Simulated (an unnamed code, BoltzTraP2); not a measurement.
# Band extrema and thermoelectric coefficients of LiCuH2 (invented, CuAu-ordered zincblende type)

Wanted: the gap, valleys, effective masses and constant-relaxation-time transport of LiCuH2 (invented, CuAu-ordered zincblende type).

Main program and level: unnamed code; DFT LDA, scalar-relativistic, plane waves, PAW.

## 1. Set-up

Symmetry: P-4m2, No. 115, tetragonal system. Conventional cell: a = 3.013 Å, b = 3.013 Å, c = 4.261 Å, α = 90.00°, β = 90.00°, γ = 90.00°. Nearest to Li lie 4 H at 1.85 Å. Nearest to Cu lie 4 H at 1.85 Å. H has 2 Li at 1.85 Å and 2 Cu at 1.85 Å nearest. Farther neighbours are not listed.

## 2. A first look on a coarse mesh

A coarse mesh with broad smearing shows cheaply whether there is a gap and how far the cell is from rest. The later settings follow from it.

File input.yaml:

```yaml
crystal:
  lattice:
    - [3.0132, 0.0, 0.0]
    - [0.0, 3.0132, 0.0]
    - [0.0, 0.0, 4.26131]
  atoms:
    - { symbol: Li, position: [0.0, 0.0, 0.0] }
    - { symbol: Cu, position: [0.5, 0.5, 0.5] }
    - { symbol: H, position: [0.0, 0.5, 0.25] }
    - { symbol: H, position: [0.5, 0.0, 0.75] }
kpoints:
  mp_grid: { grid: [6, 6, 4] }
hamiltonian:
  xc: lda
scf:
  occupations: { method: gaussian, width: 0.1 }
output:
  forces: true
  stress: true
  eigenvalues: true
```

The run is started by

```bash
> dft run input.yaml --threads 2 --pin off --max-ram 5120MiB --backend cpu --events-out ev --progress --plain --runs-dir out
```

Numbers of over 12 decimals in the logs are rounded to 6 here.

What it wrote:

```text
Engine: dft, aarch64-unknown-linux-gnu
Pseudopotentials: kind: paw
Pseudopotential: Li, paw, valence charge 3, recommended cutoff 420 eV (normal), Li.paw
Pseudopotential: Cu, paw, valence charge 19, recommended cutoff 420 eV (normal), Cu.paw
Pseudopotential: H, paw, valence charge 1, recommended cutoff 420 eV (normal), H.paw
Functional definition: SPW92
  exchange = slater_x
  correlation = pw_c
Crystal: 4 atoms, lattice volume = 38.690 Å³
Basis set: ecut = 420 eV, 727 PW (Γ)
Bands: 16, of which v1, the nominal top of the filled ones, is band 12 counted from 1 (11 counted from 0)
Symmetry: 8 space group operations
Space group: P-4m2 (ITA 115), of the structure as read, at distance tolerance 3.4e-5 Å
k-points: 30 of 144 (time reversal used)
Non-local potential: Li, projectors of the file, l = 0: 3, l = 1: 2, l = 2: 1
Non-local potential: Cu, projectors of the file, l = 0: 3, l = 1: 2, l = 2: 3, l = 3: 1
Non-local potential: H, projectors of the file, l = 0: 2, l = 1: 1
PAW form: soft (Blöchl's): semilocal exchange-correlation on the pseudo side does not see the compensation charge
PAW frozen core: Cu, regenerated for the run's functional, and the local potential with it (the file was generated under x = pbe(κ = 0.804, μ = 0.219515), c = pbe(β = 0.066725))
PAW one-centre angular grid: Li, 110 points (default); XC on 64 Gauss nodes
PAW one-centre angular grid: Cu, 590 points (default); XC on 64 Gauss nodes
PAW one-centre angular grid: H, 110 points (default); XC on 64 Gauss nodes
Initial density: superposition of atomic densities (neutral atoms: chi_scale 0, normalization atom), corrected by the library's trained network
Initial wavefunctions: pseudopotential atomic-orbital guess
Functional: x = slater, c = lda
SCF iter   1: F=—  HF=-6788.952153 eV  |F-HF|=—  |Δ(HF+E_count)|=         —  Δρ=1.31e-2  dr2=3.93e-2  ethr=1.77e-3  ⟨swp⟩=4.1  Hψ=2048  notcnv=0
preconditioner: auto → none  [insulator: Δε(μ)=0.468 eV  Ē_g=8.771 eV  σ=0.100 eV  W_gap=1.00  n_scr=6 (ndim 8)  ℏωp=22.3 eV  f_vac=0.000  D(μ)=0.00/eV (n_scr^D=0)  ε∞_Penn≈7.5]
SCF iter   2: F=—  HF=-6788.934201 eV  |F-HF|=—  |Δ(HF+E_count)|=   1.80e-2  Δρ=4.77e-3  dr2=6.25e-3  ethr=1.64e-4  ⟨swp⟩=2.2  Hψ=1000  notcnv=0
SCF iter   3: F=—  HF=-6788.931833 eV  |F-HF|=—  |Δ(HF+E_count)|=   2.37e-3  Δρ=2.32e-3  dr2=9.77e-4  ethr=2.61e-5  ⟨swp⟩=2.0  Hψ=716  notcnv=0
SCF iter   4: F=—  HF=-6788.931536 eV  |F-HF|=—  |Δ(HF+E_count)|=   2.98e-4  Δρ=1.97e-4  dr2=7.90e-6  ethr=4.07e-6  ⟨swp⟩=2.0  Hψ=672  notcnv=0
SCF iter   5: F=—  HF=-6788.931534 eV  |F-HF|=—  |Δ(HF+E_count)|=   1.55e-6  Δρ=3.45e-5  dr2=2.93e-7  ethr=3.29e-8  ⟨swp⟩=1.7  Hψ=500  notcnv=0
SCF iter   6: F=-6788.931534 eV  HF=-6788.931534 eV  |F-HF|=2.83e-9  |Δ(HF+E_count)|=   7.46e-8  Δρ=2.94e-6  dr2=2.84e-9  ethr=4.17e-10  ⟨swp⟩=5.0  Hψ=2027  notcnv=0
SCF 1 converged in 6 iterations: F = -6788.931534 eV  dr2 = 2.84e-9
  greatest PAW one-centre occupation: 1.000 electrons in one spin orbital (limit 2), on the Li atom at site 0 (counted from 0), in its partial waves of l = 0
SCF converged after 6 iterations
Free energy (F): -6788.931534 eV
Harris-Foulkes:  -6788.931534 eV  (|F-HF|=2.83e-9)
Internal energy: -6788.931532 eV  (E = F + TS)
E sigma→0 (E₀):  -6788.931533 eV
Entropy (-TS):   -0.000003 eV (-0.001 meV/atom)
Fermi energy:    4.804211 eV
--- Per-component energies (eV) ---
  E_band       = -644.265500
  E_kinetic    = 346.211468
  E_local      = -5934.058554  (includes V_loc(G=0)·N_el)
  E_nonlocal   = 370.163945
  E_hartree    = 2599.071248
  E_xc         = -114.920454
  E_vxc        = -149.230024  (∫ρ·V_xc dr)
  E_paw        = -1618.453891  (= ΣΔE_a)
  E_vpaw       = -475.488386  (= ΣTr[D̂ρ^β])
  E_aug_tail   = -0.002023  (compensation charges beyond the density's cutoff)
  E_ewald      = -2437.392930
  E_core_change = 0.449660  (= ΣΔE_core)
  E_smearing   = -0.000003  (= −TS)
  E_closure    = -0.000000  (closes the sum)
  Σ components = -6788.931534   (vs F -6788.931534, Δ=0.00e0)
--- Forces (eV/Å), atoms counted from 1 ---
  atom   1  Li     0.00000000     0.00000000    -0.00000000
  atom   2  Cu     0.00000000     0.00000000    -0.00000000
  atom   3  H     -0.00000000    -0.00000000     0.86209565
  atom   4  H      0.00000000    -0.00000000    -0.86209565
  max |Σ_I F_I| component: 8.18e-16 eV/Å
--- Stress (GPa, compression-positive) ---
      -12.137664       0.000000      -0.000000
        0.000000     -12.137664      -0.000000
       -0.000000      -0.000000     -10.570741
  P = ⅓ Tr σ = -11.6154 GPa (-116.154 kbar)
--- Band table (eV; the first three rows and the last of 30) ---
  k-point 0: bands = [... 8 lower, 2.9830, 2.9830, 3.2739, 3.4042, 9.4058, 13.2723, 13.3495, 13.3495]
  k-point 1: bands = [... 8 lower, 2.9656, 2.9656, 2.9808, 3.2744, 10.5430, 13.9399, 13.9399, 14.0015]
  k-point 2: bands = [... 8 lower, 2.7370, 2.9484, 2.9484, 3.2748, 11.5266, 13.4318, 15.5166, 15.5166]
  k-point 29: bands = [... 8 lower, 3.0573, 3.4300, 4.4114, 4.4114, 8.8993, 8.9663, 8.9663, 9.2253]
```

The job ended after 0.91 s (2 threads of Arm Neoverse V2, shared host; peak memory 0.28 GiB).

Reading the cycles: dr2 is the Hartree energy of the density residual (eV), the measure of convergence; HF is the Harris–Foulkes estimate of the energy, which meets the free energy F at convergence.

A gap read on the k-mesh alone can miss the band edges.

This step gave:

```
free energy                         : -6788.9315 eV
pressure                            : -11.62 GPa
energy per atom                     : -1697.2329 eV
volume per atom                     : 9.673 Å³
VBM k                               : 0.3333, 0.3333, 0.25
CBM k                               : 0, -0.5, -0.5
gap on the ground-state mesh        : 0.5329 eV
direct gap on the ground-state mesh : 1.656 eV
```

Force by atom:

```tsv
atom	x (eV/Å)	y (eV/Å)	z (eV/Å)	size
Li1	0.000	0.000	0.000	0.000
Cu2	0.000	0.000	0.000	0.000
H3	0.000	0.000	0.862	0.862
H4	0.000	0.000	-0.862	0.862
```

The cell starts stretched (-11.6 GPa), and the mesh shows a gap of 0.53 eV.

## 3. Rough relaxation

The start is far from rest, so a rough relaxation on the coarse mesh comes first.

input.yaml, as its differences from that of step 2:

```diff
@@ -11,3 +11,3 @@
 kpoints:
-  mp_grid: { grid: [6, 6, 4] }
+  mp_grid: { grid: [6, 6, 6] }
 hamiltonian:
@@ -20 +20,6 @@
   eigenvalues: true
+relax:
+  adjacent_minimum: "off"
+  f_tol: 0.05
+  max_steps: 80
+  cell: { stress_tol: 0.5 }
```

What it wrote:

```text
[...]
Crystal: 4 atoms, lattice volume = 38.690 Å³
Basis set: ecut = 420 eV, 727 PW (Γ)
Bands: 16, of which v1, the nominal top of the filled ones, is band 12 counted from 1 (11 counted from 0)
Symmetry: 8 space group operations
[...]
k-points: 40 of 216 (time reversal used)
[...]
SCF iter   1: F=—  HF=-6788.952693 eV  |F-HF|=—  |Δ(HF+E_count)|=         —  Δρ=1.31e-2  dr2=3.94e-2  ethr=1.77e-3  ⟨swp⟩=4.0  Hψ=2722  notcnv=0
[...]
SCF iter   6: F=-6788.932019 eV  HF=-6788.932019 eV  |F-HF|=2.81e-9  |Δ(HF+E_count)|=   7.61e-8  Δρ=2.95e-6  dr2=2.86e-9  ethr=4.17e-10  ⟨swp⟩=5.0  Hψ=2720  notcnv=0
SCF 1 converged in 6 iterations: F = -6788.932019 eV  dr2 = 2.86e-9
[...]
relax step   1: F+E_penalty+E_count = -6788.93201948 eV  Δ(F+E_penalty+E_count) = +0.000e0 eV  max|allowed force component| = 8.624e-1 eV/Å  Δτ_max = 0.0000 Å  P = -11.615 GPa  Ω = 38.690 Å³  (6 SCF iters, dr2 threshold 1.00e-7 eV, accepted)
Crystal: 4 atoms, lattice volume = 33.849 Å³
Basis set: ecut = 420 eV, 673 PW (Γ)
[...]
iter 1 solved again at ethr=2.76e-3 eV; its pass at ethr=3.10e-3 eV (dr2=6.62e-1 eV) is discarded
[...]
SCF iter   6: F=-6789.328201 eV  HF=-6789.328201 eV  |F-HF|=1.03e-7  |Δ(HF+E_count)|=   3.55e-7  Δρ=2.23e-5  dr2=1.23e-7  ethr=1.67e-9  ⟨swp⟩=5.0  Hψ=2883  notcnv=0
SCF 2 converged in 6 iterations: F = -6789.328201 eV  dr2 = 1.23e-7
relax step   2: F+E_penalty+E_count = -6789.32820071 eV  Δ(F+E_penalty+E_count) = -3.962e-1 eV  max|allowed force component| = 2.461e-1 eV/Å  Δτ_max = 0.1035 Å  P = -5.151 GPa  Ω = 33.849 Å³  energy of the carried Pulay correction = +3.873e-3 eV  (6 SCF iters, dr2 threshold 4.00e-7 eV, accepted)
Crystal: 4 atoms, lattice volume = 30.617 Å³
Basis set: ecut = 420 eV, 601 PW (Γ)
[...]
SCF iter   6: F=-6789.366423 eV  HF=-6789.366423 eV  |F-HF|=1.91e-11  |Δ(HF+E_count)|=   9.31e-7  Δρ=4.04e-6  dr2=2.25e-9  ethr=1.67e-9  ⟨swp⟩=5.1  Hψ=2923  notcnv=0
SCF 3 converged in 6 iterations: F = -6789.366423 eV  dr2 = 2.25e-9
relax step   3: F+E_penalty+E_count = -6789.36642315 eV  Δ(F+E_penalty+E_count) = -3.822e-2 eV  max|allowed force component| = 2.426e-1 eV/Å  Δτ_max = 0.0376 Å  P = +2.889 GPa  Ω = 30.617 Å³  energy of the carried Pulay correction = +6.762e-3 eV  (6 SCF iters, dr2 threshold 4.00e-7 eV, accepted)
[...]
relax step   4: F+E_penalty+E_count = -6789.37900065 eV  Δ(F+E_penalty+E_count) = -1.258e-2 eV  max|allowed force component| = 8.469e-3 eV/Å  Δτ_max = 0.0260 Å  P = -0.154 GPa  Ω = 31.489 Å³  energy of the carried Pulay correction = +5.957e-3 eV  (6 SCF iters, dr2 threshold 4.00e-7 eV, accepted)
[...]
SCF iter   6: F=-6789.375161 eV  HF=-6789.375161 eV  |F-HF|=1.82e-12  |Δ(HF+E_count)|=  2.73e-12  Δρ=3.79e-8  dr2=1.69e-13  ethr=1.00e-12  ⟨swp⟩=1.8  Hψ=1492  notcnv=0
SCF 5 converged in 6 iterations: F = -6789.375161 eV  dr2 = 1.69e-13
relax step   5: F+E_penalty+E_count = -6789.37516069 eV  Δ(F+E_penalty+E_count) = +3.840e-3 eV  max|allowed force component| = 7.988e-3 eV/Å  Δτ_max = 0.0000 Å  P = -0.243 GPa  Ω = 31.489 Å³  stress off target by 3.43e-1 GPa  SCF on the basis re-selected at this cell (its energy is not comparable with the rows above)  (6 SCF iters)
basis re-selected at this cell: Δ(F+E_penalty+E_count) = +3.840e-3 eV, ΔP = -0.089 GPa vs the last step (what re-selecting the basis moved, of the pressure what is left beyond the Pulay correction that the steps carried, after the strain that the cell walked since its last selection, with what the two solves' SCF thresholds leave and, on support functions, any second-order correction that the steps lacked; it is no measure of the basis error at this ecutwfc). The dense FFT grid was sized anew with the basis: this SCF ran on 20×20×30 points, the steps before it on 24×24×30, so part of this shift can come from that change (see relax.cell in the input reference). [rest of the remark cut]
SCF converged after 6 iterations
Free energy (F): -6789.375161 eV
[...]
Internal energy: -6789.374898 eV  (E = F + TS)
E sigma→0 (E₀):  -6789.375029 eV
Entropy (-TS):   -0.000263 eV (-0.066 meV/atom)
Fermi energy:    7.073370 eV
[...]
--- Forces (eV/Å), atoms counted from 1 ---
  atom   1  Li     0.00000000     0.00000000     0.00000000
  atom   2  Cu     0.00000000     0.00000000     0.00000000
  atom   3  H     -0.00000000    -0.00000000    -0.00798832
  atom   4  H     -0.00000000    -0.00000000     0.00798832
  max |Σ_I F_I| component: 3.62e-16 eV/Å
--- Stress (GPa, compression-positive) ---
       -0.342943       0.000000      -0.000000
        0.000000      -0.342943      -0.000000
       -0.000000      -0.000000      -0.043873
  P = ⅓ Tr σ = -0.2433 GPa (-2.433 kbar)
--- Band table (eV; the first three rows and the last of 40) ---
  k-point 0: bands = [... 8 lower, 4.6548, 4.6548, 5.0094, 5.0530, 11.9614, 16.9945, 16.9990, 16.9990]
  k-point 1: bands = [... 8 lower, 4.6460, 4.6460, 4.7652, 5.0532, 12.7144, 17.1785, 17.2890, 17.2890]
  k-point 2: bands = [... 8 lower, 4.4052, 4.6285, 4.6285, 5.0536, 14.3502, 17.0116, 18.1410, 18.1410]
  k-point 39: bands = [... 8 lower, 4.7552, 5.2576, 6.5119, 6.5119, 11.5445, 11.5445, 11.8920, 12.4279]
--- Relaxed structure (4 steps of the walk, 4 accepted, 1 SCFs on fresh bases) ---
  F+E_penalty+E_count = -6789.37516069 eV   max|allowed force component| = 7.988e-3 eV/Å   (the final SCF, on the basis selected at the relaxed cell)
  cell:  # Å, volume = 31.4886 Å³
    - [2.769618, 0, -1.7214660238879762e-17]
    - [0, 2.769618, 0]
    - [-2.4345215658615655e-17, 0, 4.105007]
  atoms:
    - { symbol: Li, position: [0, 0, 8.141737991259996e-19] }
    - { symbol: Cu, position: [0.500000, 0.500000, 0.5] }
    - { symbol: H, position: [-1.0606591347574723e-18, 0.500000, 0.277022] }
    - { symbol: H, position: [0.500000, 0, 0.722978] }
```

Run time: 6.8 s. Hardware: 2 threads; peak memory 0.32 GiB.

Relaxation path:

```tsv
step	energy less that of the first step (eV)	largest force component (eV/Å)	pressure (GPa)	volume (Å³)
1	0.0000	0.8624	-11.62	38.69
2	-0.3962	0.2461	-5.15	33.85
3	-0.4344	0.2426	2.89	30.62
4	-0.4470	0.0085	-0.15	31.49
5*	-0.4431	0.0080	-0.24	31.49
```

Relaxation steps marked * repeat the geometry before them on a plane-wave basis chosen anew for their cell, so energy and pressure can jump there.

Forces are held to the 8 operations that the run works with; a distortion that breaks them can't arise in this run.

```tsv
conventional cell, symmetrised	before	after	change
a (Å)	3.013	2.770	-8.1 %
b (Å)	3.013	2.770	-8.1 %
c (Å)	4.261	4.105	-3.7 %
volume (Å³/atom)	9.67	7.87	-18.6 %
```

The atoms that moved most (Å, as changes of fractional coordinates times the final cell):

```tsv
atom	dx	dy	dz	length
H3	0.000	0.000	0.111	0.111
H4	0.000	0.000	-0.111	0.111
```

Numbers from this step:

```yaml
free_energy: -6789.3752 eV
energy_at_zero_smearing: -6789.3750 eV
pressure: -0.2433 GPa
energy_per_atom: -1697.3438 eV
volume_per_atom: 7.872 Å³
vbm_k: 0.3333, 0.3333, 0.1667
gap_on_the_ground_state_mesh: 0.2907 eV
direct_gap_on_the_ground_state_mesh: 1.740 eV
```

The relaxation ends with a largest force component of 0.0080 eV/Å and a pressure of -0.24 GPa.

## 4. Relaxing the structure

Band edges move by tens of meV for each per cent of volume, so cell and ions are relaxed before anything is read from the bands.

File input.yaml:

```yaml
crystal:
  lattice:
    - [2.7696178815, 0.0, 0.0]
    - [0.0, 2.7696178815, 0.0]
    - [0.0, 0.0, 4.1050070161]
  atoms:
    - { symbol: Li, position: [0.0, 0.0, 0.0] }
    - { symbol: Cu, position: [0.5, 0.5, 0.5] }
    - { symbol: H, position: [0.0, 0.5, 0.2770215606] }
    - { symbol: H, position: [0.5, 0.0, 0.7229784394] }
kpoints:
  mp_grid: { grid: [12, 12, 10] }
hamiltonian:
  xc: lda
scf:
  occupations: { method: gaussian, width: 0.01 }
output:
  forces: true
  stress: true
  eigenvalues: true
relax:
  adjacent_minimum: "off"
  f_tol: 0.005
  max_steps: 80
  cell: { stress_tol: 0.05 }
```

What it wrote:

```text
[...]
Crystal: 4 atoms, lattice volume = 31.489 Å³
Basis set: ecut = 420 eV, 649 PW (Γ)
Bands: 16, of which v1, the nominal top of the filled ones, is band 12 counted from 1 (11 counted from 0)
Symmetry: 8 space group operations
[...]
k-points: 168 of 1440 (time reversal used)
[...]
--- Relaxed structure (3 steps of the walk, 3 accepted, 1 SCFs on fresh bases) ---
[...]
cell:  # Å, volume = 31.3059 Å³
    - [2.761014, 0, 0]
    - [0, 2.761014, 0.0]
    - [0, 0.0, 4.106658]
  atoms:
    - { symbol: Li, position: [0, 0, 0.0] }
    - { symbol: Cu, position: [0.500000, 0.500000, 0.5] }
    - { symbol: H, position: [0, 0.500000, 0.275741] }
    - { symbol: H, position: [0.500000, 0, 0.724259] }
[key lines of the parts left out:]
SCF converged after 8 iterations
Free energy (F): -6789.376512 eV
Fermi energy:    7.191087 eV
P = ⅓ Tr σ = 0.0197 GPa (0.197 kbar)
```

Run time: 16 s. Hardware: 2 threads; peak memory 0.39 GiB.

Relaxation path:

```tsv
step	energy less that of the first step (eV)	largest force component (eV/Å)	pressure (GPa)	volume (Å³)
1	0.0000	0.0133	-0.28	31.49
2	-0.0003	0.0083	-0.13	31.40
3	-0.0004	0.0014	0.02	31.31
4*	-0.0003	0.0014	0.02	31.31
```

Relaxation steps marked * repeat the geometry before them on a plane-wave basis chosen anew for their cell, so energy and pressure can jump there.

Forces are held to the 8 operations that the run works with; a distortion that breaks them can't arise in this run.

```tsv
conventional cell, symmetrised	before	after	change
a (Å)	2.770	2.761	-0.3 %
b (Å)	2.770	2.761	-0.3 %
c (Å)	4.105	4.107	+0.0 %
volume (Å³/atom)	7.87	7.83	-0.6 %
```

Final coordinates:

```cif
data_structure
_symmetry_space_group_name_H-M 'P 1'
_symmetry_Int_Tables_number 1
_cell_length_a 2.7610
_cell_length_b 2.7610
_cell_length_c 4.1067
_cell_angle_alpha 90.000
_cell_angle_beta 90.000
_cell_angle_gamma 90.000
_cell_volume 31.31
loop_
_atom_site_label
_atom_site_type_symbol
_atom_site_fract_x
_atom_site_fract_y
_atom_site_fract_z
_atom_site_occupancy
Li1 Li 0.00000 0.00000 0.00000 1
Cu2 Cu 0.50000 0.50000 0.50000 1
H3 H 0.00000 0.50000 0.27574 1
H4 H 0.50000 0.00000 0.72426 1
```

Numbers from this step:

```
free energy                         : -6789.3765 eV
pressure                            : 0.01975 GPa
energy per atom                     : -1697.3441 eV
volume per atom                     : 7.826 Å³
VBM k                               : 0.25, 0.25, 0
gap on the ground-state mesh        : 0.1661 eV
direct gap on the ground-state mesh : 1.756 eV
```

## 5. Tight relaxation

The runs that follow take small differences, which need a base closer to rest than an ordinary relaxation gives.

input.yaml, the sections that differ from step 4:

```yaml
crystal:
  lattice:
    - [2.7610139677, 0.0, 0.0]
    - [0.0, 2.7610139677, 0.0]
    - [0.0, 0.0, 4.1066581218]
  atoms:
    - { symbol: Li, position: [0.0, 0.0, 0.0] }
    - { symbol: Cu, position: [0.5, 0.5, 0.5] }
    - { symbol: H, position: [0.0, 0.5, 0.2757411599] }
    - { symbol: H, position: [0.5, 0.0, 0.7242588401] }
relax:
  adjacent_minimum: "off"
  f_tol: 0.001
  max_steps: 60
  cell: { stress_tol: 0.01 }
# kpoints, hamiltonian, scf, output: as in step 4
```

What it wrote:

```text
[...]
Crystal: 4 atoms, lattice volume = 31.306 Å³
Basis set: ecut = 420 eV, 633 PW (Γ)
Bands: 16, of which v1, the nominal top of the filled ones, is band 12 counted from 1 (11 counted from 0)
Symmetry: 8 space group operations
[...]
k-points: 168 of 1440 (time reversal used)
[...]
--- Relaxed structure (3 steps of the walk, 3 accepted, 1 SCFs on fresh bases) ---
[...]
cell:  # Å, volume = 31.3124 Å³
    - [2.760456, 0.0, 0]
    - [0.0, 2.760456, 0.0]
    - [0, 0.0, 4.109179]
  atoms:
    - { symbol: Li, position: [0, 0.0, 0] }
    - { symbol: Cu, position: [0.5, 0.5, 0.500000] }
    - { symbol: H, position: [0, 0.5, 0.275687] }
    - { symbol: H, position: [0.5, 0.0, 0.724313] }
[key lines of the parts left out:]
SCF converged after 9 iterations
Free energy (F): -6789.376519 eV
Fermi energy:    7.189043 eV
P = ⅓ Tr σ = -0.0006 GPa (-0.006 kbar)
```

Run time: 16 s. Hardware: 2 threads; peak memory 0.39 GiB; 31 s of CPU time.

Little changed from the start: no atom moved by 0.005 Å and no cell edge by 0.1 %.

This step gave:

| Quantity | Value |
| --- | --- |
| pressure | -5.95e-4 GPa |
| volume per atom | 7.828 Å³ |
| gap on the ground-state mesh | 0.1690 eV |
| direct gap on the ground-state mesh | 1.757 eV |

For the gap on the ground-state mesh, step 4 gave 0.166 eV; this run, with other force threshold, gives 0.169 eV.

(Continued in part 2 of 3.)

[Launcher and loader lines and one remark on files are left out of these logs.]

[Logs are printed without paths, hosts, clocks, repeated set-up lines and the standing remarks that a program may print on its own settings, such as how far it seeks lower states.]

[Hosts, paths, dates, database ids (printed as entryN), source tags and the programs' standing remarks are cut or masked in the printed files.]
